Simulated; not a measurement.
# Al wire along [110], 7 atoms a period: bands by functional and under strain

Wanted: the relaxed geometry and the bands of the Al wire along [110], 7 atoms a period.

Method: DFT PBE, plane waves, PAW; relaxation of a wire's period, in the first sound run; inputs show where later runs differ.

### 1. The structure

The cell holds 7 atoms: 7 Al. Cell: a = 10.840 Å, b = 12.513 Å, c = 2.857 Å, α = 90.0°, β = 90.0°, γ = 90.0°. Vacuum lies along a and b. The structure's axis is c.

Coordinates:

```cif
data_structure
_symmetry_space_group_name_H-M 'P 1'
_symmetry_Int_Tables_number 1
_cell_length_a 10.8400
_cell_length_b 12.5130
_cell_length_c 2.8567
_cell_angle_alpha 90.000
_cell_angle_beta 90.000
_cell_angle_gamma 90.000
_cell_volume 387.49
loop_
_atom_site_label
_atom_site_type_symbol
_atom_site_fract_x
_atom_site_fract_y
_atom_site_fract_z
_atom_site_occupancy
Al1 Al 0.50000 0.27172 0.00000 1
Al2 Al 0.50000 0.50002 0.00000 1
Al3 Al 0.31365 0.38587 0.50000 1
Al4 Al 0.31365 0.61417 0.50000 1
Al5 Al 0.68635 0.38587 0.50000 1
Al6 Al 0.68635 0.61417 0.50000 1
Al7 Al 0.50000 0.72832 0.00000 1
```

### 2. The relaxed wire

Band widths follow the bond lengths, so the wire is relaxed first. The atoms and the third cell vector are free; the box across stays fixed as vacuum. A Fermi-Dirac smearing is set since the result may be a metal. The pressure printed is a third of the stress's trace over the whole box, vacuum included; only the stress along the axis is relaxed.

Contents of input.yaml:

```yaml
crystal:
  lattice:
    - [10.84, 0.0, 0.0]
    - [0.0, 12.513, 0.0]
    - [0.0, 0.0, 2.856711396]
  atoms:
    - { symbol: Al, position: [0.5, 0.271717414, 0.0] }
    - { symbol: Al, position: [0.5, 0.500016894, 0.0] }
    - { symbol: Al, position: [0.313653137, 0.385867154, 0.5] }
    - { symbol: Al, position: [0.313653137, 0.614166634, 0.5] }
    - { symbol: Al, position: [0.686346863, 0.385867154, 0.5] }
    - { symbol: Al, position: [0.686346863, 0.614166634, 0.5] }
    - { symbol: Al, position: [0.5, 0.728316374, 0.0] }
kpoints:
  mp_grid: { grid: [1, 1, 29] }
scf:
  occupations: { method: fermi_dirac, width: 0.05 }
hamiltonian:
  xc: pbe
relax:
  cell: { fix: [a, b, alpha, beta, gamma] }
  max_steps: 60
```

Command:

```
> dft run input.yaml --threads 4 --pin off --max-ram 16384MiB --backend cpu --events-out ev --progress --plain --runs-dir out
```

Numbers of over 12 decimals in the logs are rounded to 6 here.

The program printed:

```text
Engine: dft, aarch64-unknown-linux-gnu
Pseudopotentials: kind: paw
Pseudopotential: Al, paw, valence charge 3, recommended cutoff 420 eV (normal), Al.paw
Functional definition: PBE
  parameter kappa = 0.804
  parameter beta = 0.066725
  exchange = pbe_x(kappa = kappa, mu = beta*pi^2/3)
  correlation = pbe_c(beta = beta)
Crystal: 7 atoms, lattice volume = 387.487 Å³
Basis set: ecut = 420 eV, 7569 PW (Γ), exchange–correlation on 150×180×40 points (8 copies of the dense FFT grid, shifted against one another)
Bands: 18, of which v1, the nominal top of the filled ones, is band 11 counted from 1 (10 counted from 0)
Symmetry: 8 space group operations
Space group: Pmmm (ITA 47), of the structure as read, at distance tolerance 7.3e-5 Å
k-points: 15 of 29
Non-local potential: Al, projectors of the file, l = 0: 2, l = 1: 2, l = 2: 1
PAW form: soft (Blöchl's): semilocal exchange-correlation on the pseudo side does not see the compensation charge
PAW one-centre angular grid: Al, 110 points (default); XC on 64 Gauss nodes
Initial density: superposition of atomic densities (neutral atoms: chi_scale 0, normalization atom), corrected by the library's trained network
Initial wavefunctions: pseudopotential atomic-orbital guess
Functional: x = pbe(κ = 0.804, μ = 0.219515), c = pbe(β = 0.066725)
SCF iter   1: F=—  HF=-3758.448148 eV  |F-HF|=—  |Δ(HF+E_count)|=         —  Δρ=1.94e-3  dr2=5.15e-2  ethr=1.77e-3  ⟨swp⟩=8.9  Hψ=1940  notcnv=0
preconditioner: auto → LDOS  [metal: Δε(μ)=0.037 eV  Ē_g=5.544 eV  σ=0.050 eV  W_gap=0.18  n_scr=30 (ndim 8)  ℏωp=8.6 eV  f_vac=0.406  D(μ)=4.20/eV (n_scr^D=20)  β→1.0]
SCF iter   2: F=—  HF=-3758.443193 eV  |F-HF|=—  |Δ(HF+E_count)|=   4.95e-3  Δρ=6.65e-4  dr2=3.75e-3  ethr=2.45e-4  ⟨swp⟩=3.5  Hψ=635  notcnv=0  defer=10
SCF iter   3: F=—  HF=-3758.443941 eV  |F-HF|=—  |Δ(HF+E_count)|=   7.49e-4  Δρ=2.43e-4  dr2=7.55e-4  ethr=1.79e-5  ⟨swp⟩=2.1  Hψ=482  notcnv=0  defer=10
SCF iter   4: F=—  HF=-3758.443874 eV  |F-HF|=—  |Δ(HF+E_count)|=   6.75e-5  Δρ=7.52e-5  dr2=8.43e-5  ethr=3.60e-6  ⟨swp⟩=2.7  Hψ=423  notcnv=0  defer=10
SCF iter   5: F=—  HF=-3758.443870 eV  |F-HF|=—  |Δ(HF+E_count)|=   4.25e-6  Δρ=2.26e-5  dr2=6.65e-6  ethr=4.02e-7  ⟨swp⟩=2.5  Hψ=388  notcnv=0  defer=10
SCF iter   6: F=—  HF=-3758.443870 eV  |F-HF|=—  |Δ(HF+E_count)|=   5.41e-7  Δρ=5.21e-6  dr2=2.95e-7  ethr=3.17e-8  ⟨swp⟩=2.2  Hψ=402  notcnv=0  defer=10
SCF iter   7: F=-3758.443870 eV  HF=-3758.443870 eV  |F-HF|=1.25e-8  |Δ(HF+E_count)|=   1.14e-7  Δρ=1.16e-6  dr2=3.07e-8  ethr=4.76e-10  ⟨swp⟩=5.1  Hψ=977  notcnv=0
SCF 1 converged in 7 iterations: F = -3758.443870 eV  dr2 = 3.07e-8
  greatest PAW one-centre occupation: 0.489 electrons in one spin orbital (limit 2), on the Al atom at site 5 (counted from 0), in its partial waves of l = 0
relax step   1: F+E_penalty+E_count = -3758.44387034 eV  Δ(F+E_penalty+E_count) = +0.000e0 eV  max|allowed force component| = 3.657e-1 eV/Å  Δτ_max = 0.0000 Å  P = -1.214 GPa  Ω = 387.487 Å³  fix = [a, b, alpha, beta, gamma]  reactions: a -0.106, b -1.088 GPa  (7 SCF iters, dr2 threshold 1.00e-7 eV, accepted)
Crystal: 7 atoms, lattice volume = 368.618 Å³
Basis set: ecut = 420 eV, 7237 PW (Γ), exchange–correlation on 150×180×40 points (8 copies of the dense FFT grid, shifted against one another)
Initial density: handed on by an earlier stage of this run
Initial wavefunctions: those handed on with the density
iter 1 solved again at ethr=2.14e-3 eV; its pass at ethr=3.10e-3 eV (dr2=4.50e-1 eV) is discarded
SCF iter   1: F=—  HF=-3758.798472 eV  |F-HF|=—  |Δ(HF+E_count)|=         —  Δρ=4.59e-3  dr2=4.59e-1  ethr=2.14e-3  ⟨swp⟩=1.0  Hψ=2140  notcnv=0
preconditioner: auto → LDOS  [metal: Δε(μ)=0.083 eV  Ē_g=5.839 eV  σ=0.050 eV  W_gap=0.39  n_scr=30 (ndim 8)  ℏωp=8.9 eV  f_vac=0.418  D(μ)=4.42/eV (n_scr^D=20)  β→1.0]
SCF iter   2: F=—  HF=-3758.722510 eV  |F-HF|=—  |Δ(HF+E_count)|=   7.60e-2  Δρ=2.59e-3  dr2=5.64e-2  ethr=2.14e-3  ⟨swp⟩=2.3  Hψ=467  notcnv=0
SCF iter   3: F=—  HF=-3758.716484 eV  |F-HF|=—  |Δ(HF+E_count)|=   6.03e-3  Δρ=6.52e-4  dr2=8.81e-3  ethr=2.68e-4  ⟨swp⟩=2.6  Hψ=611  notcnv=0  defer=11
SCF iter   4: F=—  HF=-3758.715450 eV  |F-HF|=—  |Δ(HF+E_count)|=   1.03e-3  Δρ=1.78e-4  dr2=6.76e-4  ethr=4.19e-5  ⟨swp⟩=2.4  Hψ=412  notcnv=0  defer=11
SCF iter   5: F=—  HF=-3758.715399 eV  |F-HF|=—  |Δ(HF+E_count)|=   5.02e-5  Δρ=4.59e-5  dr2=1.99e-5  ethr=3.22e-6  ⟨swp⟩=2.4  Hψ=353  notcnv=0  defer=11
SCF iter   6: F=-3758.715402 eV  HF=-3758.715401 eV  |F-HF|=3.39e-7  |Δ(HF+E_count)|=   1.81e-6  Δρ=1.14e-5  dr2=6.46e-7  ethr=3.33e-9  ⟨swp⟩=4.5  Hψ=1262  notcnv=0
SCF 2 converged in 6 iterations: F = -3758.715402 eV  dr2 = 6.46e-7
  greatest PAW one-centre occupation: 0.480 electrons in one spin orbital (limit 2), on the Al atom at site 5 (counted from 0), in its partial waves of l = 0
relax step   2: F+E_penalty+E_count = -3758.71540156 eV  Δ(F+E_penalty+E_count) = -2.715e-1 eV  max|allowed force component| = 2.438e-1 eV/Å  Δτ_max = 0.1263 Å  P = +0.027 GPa  Ω = 368.618 Å³  energy of the carried Pulay correction = +2.248e-3 eV  fix = [a, b, alpha, beta, gamma]  reactions: a +0.434, b +0.701 GPa  (6 SCF iters, dr2 threshold 7.00e-7 eV, accepted)
Crystal: 7 atoms, lattice volume = 355.396 Å³
Basis set: ecut = 420 eV, 7005 PW (Γ), exchange–correlation on 150×180×40 points (8 copies of the dense FFT grid, shifted against one another)
iter 1 solved again at ethr=5.36e-4 eV; its pass at ethr=3.10e-3 eV (dr2=1.13e-1 eV) is discarded
SCF iter   1: F=—  HF=-3758.830650 eV  |F-HF|=—  |Δ(HF+E_count)|=         —  Δρ=3.36e-3  dr2=1.09e-1  ethr=5.36e-4  ⟨swp⟩=1.2  Hψ=2022  notcnv=0
preconditioner: auto → LDOS  [metal: Δε(μ)=0.079 eV  Ē_g=5.808 eV  σ=0.050 eV  W_gap=0.38  n_scr=30 (ndim 8)  ℏωp=9.0 eV  f_vac=0.405  D(μ)=3.58/eV (n_scr^D=20)  β→1.0]
SCF iter   2: F=—  HF=-3758.804923 eV  |F-HF|=—  |Δ(HF+E_count)|=   2.57e-2  Δρ=9.76e-4  dr2=7.40e-3  ethr=5.20e-4  ⟨swp⟩=2.9  Hψ=521  notcnv=0
SCF iter   3: F=—  HF=-3758.806323 eV  |F-HF|=—  |Δ(HF+E_count)|=   1.40e-3  Δρ=3.15e-4  dr2=1.32e-3  ethr=3.52e-5  ⟨swp⟩=2.3  Hψ=512  notcnv=0
SCF iter   4: F=—  HF=-3758.806299 eV  |F-HF|=—  |Δ(HF+E_count)|=   2.38e-5  Δρ=8.47e-5  dr2=7.66e-5  ethr=6.30e-6  ⟨swp⟩=2.3  Hψ=353  notcnv=0
SCF iter   5: F=—  HF=-3758.806168 eV  |F-HF|=—  |Δ(HF+E_count)|=   1.31e-4  Δρ=2.19e-5  dr2=3.89e-6  ethr=3.65e-7  ⟨swp⟩=2.5  Hψ=438  notcnv=0
SCF iter   6: F=-3758.806169 eV  HF=-3758.806169 eV  |F-HF|=6.53e-8  |Δ(HF+E_count)|=   3.36e-7  Δρ=4.70e-6  dr2=1.14e-7  ethr=3.33e-9  ⟨swp⟩=5.4  Hψ=988  notcnv=0
SCF 3 converged in 6 iterations: F = -3758.806169 eV  dr2 = 1.14e-7
  greatest PAW one-centre occupation: 0.472 electrons in one spin orbital (limit 2), on the Al atom at site 5 (counted from 0), in its partial waves of l = 0
relax step   3: F+E_penalty+E_count = -3758.80616871 eV  Δ(F+E_penalty+E_count) = -9.077e-2 eV  max|allowed force component| = 1.543e-1 eV/Å  Δτ_max = 0.0683 Å  P = +0.043 GPa  Ω = 355.396 Å³  energy of the carried Pulay correction = +3.892e-3 eV  fix = [a, b, alpha, beta, gamma]  reactions: a +0.347, b +0.176 GPa  (6 SCF iters, dr2 threshold 7.00e-7 eV, accepted)
[...]
relax step   4: F+E_penalty+E_count = -3758.80760092 eV  Δ(F+E_penalty+E_count) = -1.432e-3 eV  max|allowed force component| = 6.188e-2 eV/Å  Δτ_max = 0.0551 Å  P = +0.242 GPa  Ω = 349.636 Å³  energy of the carried Pulay correction = +4.627e-3 eV  fix = [a, b, alpha, beta, gamma]  reactions: a +0.030, b -0.218 GPa  (6 SCF iters, dr2 threshold 7.00e-7 eV, accepted)
[...]
relax step   5: F+E_penalty+E_count = -3758.81604848 eV  Δ(F+E_penalty+E_count) = -8.448e-3 eV  max|allowed force component| = 6.241e-2 eV/Å  Δτ_max = 0.0322 Å  P = -0.034 GPa  Ω = 354.662 Å³  energy of the carried Pulay correction = +3.985e-3 eV  fix = [a, b, alpha, beta, gamma]  reactions: a +0.349, b -0.167 GPa  (6 SCF iters, dr2 threshold 7.00e-7 eV, accepted)
[...]
relax step   6: F+E_penalty+E_count = -3758.81831892 eV  Δ(F+E_penalty+E_count) = -2.270e-3 eV  max|allowed force component| = 4.474e-2 eV/Å  Δτ_max = 0.0295 Å  P = -0.029 GPa  Ω = 353.540 Å³  energy of the carried Pulay correction = +4.128e-3 eV  fix = [a, b, alpha, beta, gamma]  reactions: a +0.088, b -0.022 GPa  (5 SCF iters, dr2 threshold 2.43e-7 eV, accepted)
[...]
relax step   7: F+E_penalty+E_count = -3758.81988074 eV  Δ(F+E_penalty+E_count) = -1.562e-3 eV  max|allowed force component| = 1.779e-2 eV/Å  Δτ_max = 0.0136 Å  P = +0.082 GPa  Ω = 353.066 Å³  energy of the carried Pulay correction = +4.188e-3 eV  fix = [a, b, alpha, beta, gamma]  reactions: a +0.266, b -0.015 GPa  (5 SCF iters, dr2 threshold 1.25e-7 eV, accepted)
[...]
relax step   8: F+E_penalty+E_count = -3758.82000995 eV  Δ(F+E_penalty+E_count) = -1.292e-4 eV  max|allowed force component| = 2.244e-3 eV/Å  Δτ_max = 0.0066 Å  P = +0.063 GPa  Ω = 353.041 Å³  energy of the carried Pulay correction = +4.191e-3 eV  fix = [a, b, alpha, beta, gamma]  reactions: a +0.255, b -0.058 GPa  (5 SCF iters, dr2 threshold 1.98e-8 eV, accepted)
Basis set: ecut = 420 eV, 6933 PW (Γ), exchange–correlation on 150×180×36 points (8 copies of the dense FFT grid, shifted against one another)
Initial wavefunctions: pseudopotential atomic-orbital guess (no wavefunctions were taken with the density)
iter 1 solved again at ethr=1.14e-6 eV; its pass at ethr=3.10e-3 eV (dr2=2.39e-4 eV) is discarded
SCF iter   1: F=—  HF=-3758.818359 eV  |F-HF|=—  |Δ(HF+E_count)|=         —  Δρ=2.97e-5  dr2=2.98e-7  ethr=1.14e-6  ⟨swp⟩=3.3  Hψ=2699  notcnv=0
eigensolver tolerance schedule: the retry pair's looser diagonalisation over-reported the residual by 801.45 of it (diagonalisation noise at 0.42 of the residual, at the tolerance the schedule requests for it); recorded, not acted on — ethr = c·dr2/N_el stays at c = 1.0e-1
preconditioner: auto → LDOS  [metal: Δε(μ)=0.103 eV  Ē_g=5.809 eV  σ=0.050 eV  W_gap=0.43  n_scr=30 (ndim 8)  ℏωp=9.1 eV  f_vac=0.413  D(μ)=2.71/eV (n_scr^D=16)  β→1.0]
SCF iter   2: F=—  HF=-3758.818281 eV  |F-HF|=—  |Δ(HF+E_count)|=   7.84e-5  Δρ=2.84e-6  dr2=3.74e-8  ethr=1.42e-9  ⟨swp⟩=3.1  Hψ=596  notcnv=0
SCF iter   3: F=—  HF=-3758.818281 eV  |F-HF|=—  |Δ(HF+E_count)|=   2.22e-9  Δρ=7.57e-7  dr2=8.83e-9  ethr=1.78e-10  ⟨swp⟩=2.5  Hψ=425  notcnv=0
SCF iter   4: F=—  HF=-3758.818281 eV  |F-HF|=—  |Δ(HF+E_count)|=   1.10e-9  Δρ=1.74e-7  dr2=5.01e-10  ethr=4.21e-11  ⟨swp⟩=2.5  Hψ=396  notcnv=0
SCF iter   5: F=-3758.818281 eV  HF=-3758.818281 eV  |F-HF|=2.00e-11  |Δ(HF+E_count)|=  8.19e-12  Δρ=5.37e-8  dr2=3.32e-11  ethr=1.00e-12  ⟨swp⟩=5.0  Hψ=969  notcnv=0
SCF 9 converged in 5 iterations: F = -3758.818281 eV  dr2 = 3.32e-11
relax step   9: F+E_penalty+E_count = -3758.81828101 eV  Δ(F+E_penalty+E_count) = +1.729e-3 eV  max|allowed force component| = 2.386e-3 eV/Å  Δτ_max = 0.0000 Å  P = +0.052 GPa  Ω = 353.041 Å³  fix = [a, b, alpha, beta, gamma]  reactions: a +0.248, b -0.064 GPa  stress off target by 2.77e-2 GPa on what of the cell is left free  SCF on the basis re-selected at this cell (its energy is not comparable with the rows above)  (5 SCF iters)
basis re-selected at this cell: Δ(F+E_penalty+E_count) = +1.729e-3 eV, ΔP = -0.010 GPa vs the last step (what re-selecting the basis moved, of the pressure what is left beyond the Pulay correction that the steps carried, after the strain that the cell walked since its last selection, with what the two solves' SCF thresholds leave and, on support functions, any second-order correction that the steps lacked; it is no measure of the basis error at this ecutwfc). The dense FFT grid was sized anew with the basis: this SCF ran on 75×90×18 points, the steps before it on 75×90×20, so part of this shift can come from that change (see relax.cell in the input reference). [rest of the remark cut]
SCF converged after 5 iterations
Free energy (F): -3758.818281 eV
Harris-Foulkes:  -3758.818281 eV  (|F-HF|=2.00e-11)
Internal energy: -3758.795338 eV  (E = F + TS)
E sigma→0 (E₀):  -3758.806810 eV
Entropy (-TS):   -0.022943 eV (-3.278 meV/atom)
Fermi energy:    0.002027 eV
--- Per-component energies (eV) ---
  E_band       = -82.731031
  E_kinetic    = 149.122186
  E_local      = -1212.844259  (includes V_loc(G=0)·N_el)
  E_nonlocal   = 75.001300
  E_hartree    = 562.265584
  E_xc         = -270.644970
  E_vxc        = -192.456585  (∫ρ·V_xc dr)
  E_paw        = -3271.823453  (= ΣΔE_a)
  E_vpaw       = -26.084697  (= ΣTr[D̂ρ^β])
  E_aug_tail   = -0.000015  (compensation charges beyond the density's cutoff)
  E_ewald      = 210.128289
  E_smearing   = -0.022943  (= −TS)
  E_closure    = -0.000000  (closes the sum)
  Σ components = -3758.818281   (vs F -3758.818281, Δ=0.00e0)
--- Forces (eV/Å), atoms counted from 1 ---
  atom   1  Al     0.00000000    -0.00238640     0.00000000
  atom   2  Al    -0.00000000     0.00000000     0.00000000
  atom   3  Al    -0.00032390     0.00124368     0.00000000
  atom   4  Al    -0.00032390    -0.00124368     0.00000000
  atom   5  Al     0.00032390     0.00124368     0.00000000
  atom   6  Al     0.00032390    -0.00124368     0.00000000
  atom   7  Al     0.00000000     0.00238640     0.00000000
  max |Σ_I F_I| component: 8.67e-19 eV/Å
--- Stress (GPa, compression-positive) ---
        0.248268       0.000000       0.000000
        0.000000      -0.064287       0.000000
        0.000000       0.000000      -0.027723
  P = ⅓ Tr σ = 0.0521 GPa (0.521 kbar)
--- Relaxed structure (8 steps of the walk, 8 accepted, 1 SCFs on fresh bases) ---
  F+E_penalty+E_count = -3758.81828101 eV   max|allowed force component| = 2.386e-3 eV/Å   (the final SCF, on the basis selected at the relaxed cell)
  cell:  # Å, volume = 353.0408 Å³
    - [10.84, 0.0, 0.0]
    - [0.0, 12.513, 0.0]
    - [0.0, 0.0, 2.602760]
  atoms:
    - { symbol: Al, position: [0.500000, 0.277371, 0.0] }
    - { symbol: Al, position: [0.500000, 0.500016894, 0.0] }
    - { symbol: Al, position: [0.301730, 0.391467, 0.5] }
    - { symbol: Al, position: [0.301730, 0.608567, 0.5] }
    - { symbol: Al, position: [0.698270, 0.391467, 0.5] }
    - { symbol: Al, position: [0.698270, 0.608567, 0.5] }
    - { symbol: Al, position: [0.500000, 0.722663, 0.0] }
```

Elapsed: 17 s, on 4 threads of Arm Neoverse V1, shared host; peak memory 0.64 GiB; 63 s of CPU time.

Relaxation path:

| step | energy less that of the first step (eV) | largest force component (eV/Å) | pressure (GPa) | volume (Å³) |
| --- | --- | --- | --- | --- |
| 1 | 0.0000 | 0.3657 | -1.21 | 387.49 |
| 2 | -0.2715 | 0.2438 | 0.03 | 368.62 |
| 3 | -0.3623 | 0.1543 | 0.04 | 355.40 |
| 4 | -0.3637 | 0.0619 | 0.24 | 349.64 |
| 5 | -0.3722 | 0.0624 | -0.03 | 354.66 |
| 6 | -0.3744 | 0.0447 | -0.03 | 353.54 |
| 7 | -0.3760 | 0.0178 | 0.08 | 353.07 |
| 8 | -0.3761 | 0.0022 | 0.06 | 353.04 |
| 9* | -0.3744 | 0.0024 | 0.05 | 353.04 |

Relaxation steps marked * repeat the geometry before them on a plane-wave basis chosen anew for their cell, so energy and pressure can jump there.

The run keeps the 8 symmetry operations that it works with, so distortions that break them were not tested.

| cell as run | before | after | change |
| --- | --- | --- | --- |
| c (Å) | 2.857 | 2.603 | -8.9 % |

The atoms that moved most (Å, along periodic axes as changes of fractional coordinates times the final cell, across vacuum about the mean position):

| atom | dx | dy | dz | length |
| --- | --- | --- | --- | --- |
| Al5 | 0.129 | 0.070 | 0.000 | 0.147 |
| Al6 | 0.129 | -0.070 | 0.000 | 0.147 |
| Al3 | -0.129 | 0.070 | 0.000 | 0.147 |
| Al4 | -0.129 | -0.070 | 0.000 | 0.147 |
| Al1 | 0.000 | 0.071 | 0.000 | 0.071 |
| Al7 | 0.000 | -0.071 | 0.000 | 0.071 |

The relaxed structure:

```cif
data_structure
_symmetry_space_group_name_H-M 'P 1'
_symmetry_Int_Tables_number 1
_cell_length_a 10.8400
_cell_length_b 12.5130
_cell_length_c 2.6028
_cell_angle_alpha 90.000
_cell_angle_beta 90.000
_cell_angle_gamma 90.000
_cell_volume 353.04
loop_
_atom_site_label
_atom_site_type_symbol
_atom_site_fract_x
_atom_site_fract_y
_atom_site_fract_z
_atom_site_occupancy
Al1 Al 0.50000 0.27737 0.00000 1
Al2 Al 0.50000 0.50002 0.00000 1
Al3 Al 0.30173 0.39147 0.50000 1
Al4 Al 0.30173 0.60857 0.50000 1
Al5 Al 0.69827 0.39147 0.50000 1
Al6 Al 0.69827 0.60857 0.50000 1
Al7 Al 0.50000 0.72266 0.00000 1
```

Numbers from this step:

* energy at zero smearing: -3758.8068 eV
* cell length along the wire: 2.603 Å

The cell's length comes to 2.603 Å with spin left out.

(Part 1 of 3 ends here.)

[Logs are printed without paths, hosts, clocks, repeated set-up lines and the standing remarks that a program may print on its own settings, such as how far it seeks lower states.]

[Hosts, paths, dates, database ids (printed as entryN), source tags and the programs' standing remarks are cut or masked in the printed files.]
